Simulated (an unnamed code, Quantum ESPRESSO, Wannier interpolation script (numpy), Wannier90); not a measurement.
# 1T WTe2 monolayer: intrinsic spin Hall effect, part 3 of 3

Wanted: a Wannier model of 1T WTe2 monolayer with spin–orbit coupling and its spin Hall conductivity.

Quantum ESPRESSO and Wannier90; PBE, plane waves, spinors with spin–orbit coupling; Wannier interpolation.

So far. Step 4 (The state with spin–orbit coupling): The run, held to time reversal, converged; its Fermi energy lies at 3.66 eV on this program's zero.

## 10. Sums over the zone

Level of this step: Wannier interpolation of PBE plane-wave DFT on spinors with spin-orbit coupling, PseudoDojo norm-conserving fully relativistic potentials; rigid bands, intrinsic parts (Wannier interpolation script (numpy)).

The spin Berry curvature peaks sharply where spin–orbit coupling splits states near the Fermi energy, so the sum is repeated on finer meshes, and a temperature smooths the occupation step.

A script takes Wannier90's subspace and gauge as they are, with no iterations of its own, and reads the exact spin matrices. Pairs of states closer than 0.02 eV are damped in the spin and orbital sums (the key broadening serves the optics alone). Meshes are rounded to multiples of the Wannier mesh, and the results are averaged over the point group, which imposes its zeros and equalities. The cell holds 16.5 Å along the normal, vacuum included. Logs give S/cm of that cell; tables and results give the sheet's conductance, and components with a current or field along the normal have no meaning.

berry.in reads:

```
seed = w
model = wannier90
reduce_mesh = true
fermi_energy = 3.66888
temperature = 100
threads = 4
meshes = 55 55 1  115 115 1  170 170 1
outer_window = -10.31 22.14
frozen_window = -10.31 6.81
broadening = 0.1
```

On the command line:

```
$ python berry.py berry.in
```

The program printed:

```text
Wannier interpolation of Berry-phase quantities

 bands 94, functions 28, k-points 25 (5 5 1), neighbours 8
 states in the outer window: 82 to 92; frozen: 24 to 26
 subspace: Omega_I = 48.5069 A^2 [...]; least singular value of the projections 1.30e-01; [...]; share on the trial orbitals 0.9153
 total spread 61.6839 A^2
   n      centre (A)                     spread (A^2)
   1    0.0000    0.0012    8.5029     5.9000
   2    0.0000   -0.0003    8.2317     4.0838
   3    0.0000    0.0001    8.2299     1.9776
   4    0.0000   -0.0001    8.2303     1.9700
   5    0.0000    0.0000    8.2299     2.1288
   6    0.0000    0.0000    8.2300     2.1294
[...]
sums are averaged over 24 operations of the point group (12 with time reversal)
 model ready after 1 s

 anomalous Hall conductivity at the Fermi level (S/cm)
   mesh            T = 0: yz          zx          xy    |  T: yz          zx          xy       seconds   points summed
   55   55    1          0.0         0.0         0.0  |         0.0         0.0         0.0       1.0      3025
  115  115    1          0.0         0.0         0.0  |         0.0         0.0         0.0       0.5      1400
  170  170    1          0.0         0.0         0.0  |         0.0         0.0         0.0       1.0      2850
 mesh 55 55 1: spin Hall z:xy x:yz y:zx    -420.8     -10.7      23.5; orbital    -496.6     149.7    1252.0; Nernst   0.000   0.000   0.000
 mesh 115 115 1: spin Hall z:xy x:yz y:zx    -433.2     -11.1      22.7; orbital    -526.9     150.1    1275.0; Nernst   0.000   0.000   0.000
 mesh 170 170 1: spin Hall z:xy x:yz y:zx    -431.4     -11.3      22.8; orbital    -527.4     150.2    1275.4; Nernst   0.000   0.000   0.000
 largest part removed by the averaging on the shifted mesh 55 55 1 (noise of model and mesh): ahc 2, shc 14, ohc 98

 at the Fermi level, T = 100 K: states below 17.995, density of states 0.986 /eV a cell
[...]
plasma energies xx yy zz (eV):    0.935    0.935    0.000
[...]
spin Hall conductivity ((hbar/e) S/cm); rows current, columns field
   x       -61.9        0.0        0.0
             0.0       61.9      -11.3
             0.0      -22.8        0.0
   y         0.0       61.9       11.3
            61.9        0.0        0.0
            22.8        0.0        0.0
   z         0.0     -431.4        0.0
           431.4        0.0        0.0
             0.0        0.0        0.0
 orbital (atom-centred) Hall conductivity ((hbar/e) S/cm); rows current, columns field
   x        77.6        0.0        0.0
             0.0      -77.6      150.2
             0.0    -1275.4        0.0
   y         0.0      -77.6     -150.2
           -77.6        0.0        0.0
          1275.4        0.0        0.0
   z         0.0     -527.4        0.0
           527.4        0.0        0.0
             0.0        0.0        0.0
[...]
done after 3 s
```

The job ended after 3.6 s (4 threads of Arm Neoverse V2, shared host; peak memory 0.19 GiB; 11 s of CPU time).

The coarse mesh showed a gap, so the Fermi energy was left as typed; on the dense mesh the bands cross it and the electron count is off, so these sums are not taken as properties.

Read from the output:

| Item | Value |
| --- | --- |
| least singular value of the projections | 0.1303 |
| miss along the path near the Fermi energy, r.m.s. | 0.0484 eV |
| miss along the path near the Fermi energy, largest | 0.1709 eV |

## 11. Spin Hall conductivity by postw90

postw90 gives one component by its own formula, as a check of size and sign.

w.win reads:

```
(the same file with)
berry = true
berry_task = shc
shc_method = qiao
berry_kmesh = 50 50 1
shc_alpha = 1
shc_beta = 2
shc_gamma = 3
kubo_adpt_smr = false
kubo_smr_fixed_en_width = 0.1
fermi_energy_min = 2.6689
fermi_energy_max = 4.6689
fermi_energy_step = 0.1
```

On the command line:

```
$ OMP_NUM_THREADS=1 mpirun -n 4 postw90.x w > shc.out
```

The program printed:

```text
[excerpt: banners, tables of k-points and intermediate centres left out]
                                    SYSTEM
                                    ------
                              Lattice Vectors (Ang)
                    a_1     3.513936  -0.000000   0.000000
                    a_2    -1.756968   3.043158  -0.000000
                    a_3     0.000000  -0.000000  16.460000
                   Unit Cell Volume:     176.01437  (Ang^3)
                        Reciprocal-Space Vectors (Ang^-1)
                    b_1     1.788076   1.032346   0.000000
                    b_2     0.000000   2.064693   0.000000
                    b_3     0.000000   0.000000   0.381725
 *----------------------------------------------------------------------------*
 |   Site       Fractional Coordinate          Cartesian Coordinate (Ang)     |
 +----------------------------------------------------------------------------+
 | w    1   0.00000   0.00000   0.50000   |    0.00000   0.00000   8.23000    |
 | te   1   0.33333   0.66667   0.61306   |   -0.00000   2.02877  10.09104    |
 | te   2   0.66667   0.33333   0.38694   |    1.75697   1.01439   6.36896    |
 *----------------------------------------------------------------------------*
 *-------------------------------- POSTW90 -----------------------------------*
 |  Number of Wannier Functions               :                28             |
 |  Number of electrons per state             :                 1             |
 |  Scissor shift applied to conduction bands :             0.000             |
 |  Number of valence bands                   :       not defined             |
 |  Fermi energy     :      21 steps from    2.669 to    4.669 eV             |
 |  Output verbosity (1=low, 5=high)          :                 1             |
[... cut ...]
 | Completeness relation is fully satisfied [Eq. (B1), PRB 56, 12847 (1997)]  |
 +----------------------------------------------------------------------------+
 |                  b_k Vectors (Ang^-1) and Weights (Ang^2)                  |
 |                  ----------------------------------------                  |
 |            No.         b_k(x)      b_k(y)      b_k(z)        w_b           |
 |            ---        --------------------------------     --------        |
 +----------------------------------------------------------------------------+
 |                           b_k Directions (Ang^-1)                          |
 |                           -----------------------                          |
 |            No.           x           y           z                         |
 |            ---        --------------------------------                     |
 +----------------------------------------------------------------------------+
 Reading restart information from file w.chk :
 written on   at 22:47:50 ... done
 Reading overlaps from w.mmn in get_AA_R
 Computed and read Wannier centres different. This can happen for guiding_centres=T
 Reading spin matrices from w.spn in get_SS_R : Created
 Reading spin matrices from w.spn in get_SHC_R : Created
 Reading overlaps from w.mmn in get_SHC_R
 Properties calculated in module  b e r r y
   * Spin Hall Conductivity
     Qiao's SHC (Phys.Rev.B 98.214402)
     Fermi energy scan
 Calculation started
 Interpolation grid: 50 50 1
 Using fixed smearing
       fixed smearing width    0.100 eV
 Output data files related to Spin Hall conductivity:
   * w-shc-fermiscan.dat
 All done: postw90 exiting
```

T = 0 K, mesh [50, 50, 1]. Spin Hall conductivity, z:xy against shift of the Fermi energy, zero at the Fermi energy typed for the model:

| shift of the Fermi energy (eV) | spin Hall conductivity, z:xy ((hbar/e) e²/h) |
| --- | --- |
| -1.000 | -0.348 |
| -0.900 | -0.37 |
| -0.800 | -0.466 |
| -0.700 | -0.531 |
| -0.600 | -0.62 |
| -0.500 | -0.745 |
| -0.400 | -0.885 |
| -0.300 | -1.12 |
| -0.200 | -1.35 |
| -0.100 | -1.58 |
| 0.000 | -1.69 |
| 0.100 | -1.07 |
| 0.200 | -0.685 |
| 0.300 | -0.562 |
| 0.400 | -0.758 |
| 0.500 | -1.42 |
| 0.600 | -1.10 |
| 0.700 | -0.591 |
| 0.800 | 0.359 |
| 0.900 | 1.14 |
| 1.000 | 1.43 |

The scan is centred on the Fermi energy typed for the model. At zero temperature and on this coarse mesh it is a rough check.

## 12. Summary of results

- Hall conductivities: none obtained

**Reading.** No Hall value is taken from this chain: the electron count at the typed Fermi energy is off, as told above.

[Logs and program files are shortened in this print: banners, set-up blocks, solver, clock and traceback lines can be left out without a mark of their own.]

[Logs are printed without paths, hosts, clocks, repeated set-up lines and the standing remarks that a program may print on its own settings, such as how far it seeks lower states.]

[Hosts, paths, dates, database ids (printed as entryN), source tags and the programs' standing remarks are cut or masked in the printed files.]

[Where a cell is said to come from a database of computed structures, the database is the Materials Project.]

[Lattice constants of own cells that a recipe calls measured were typed without a cited source.]

[This study's Quantum ESPRESSO runs used version 7.5.]
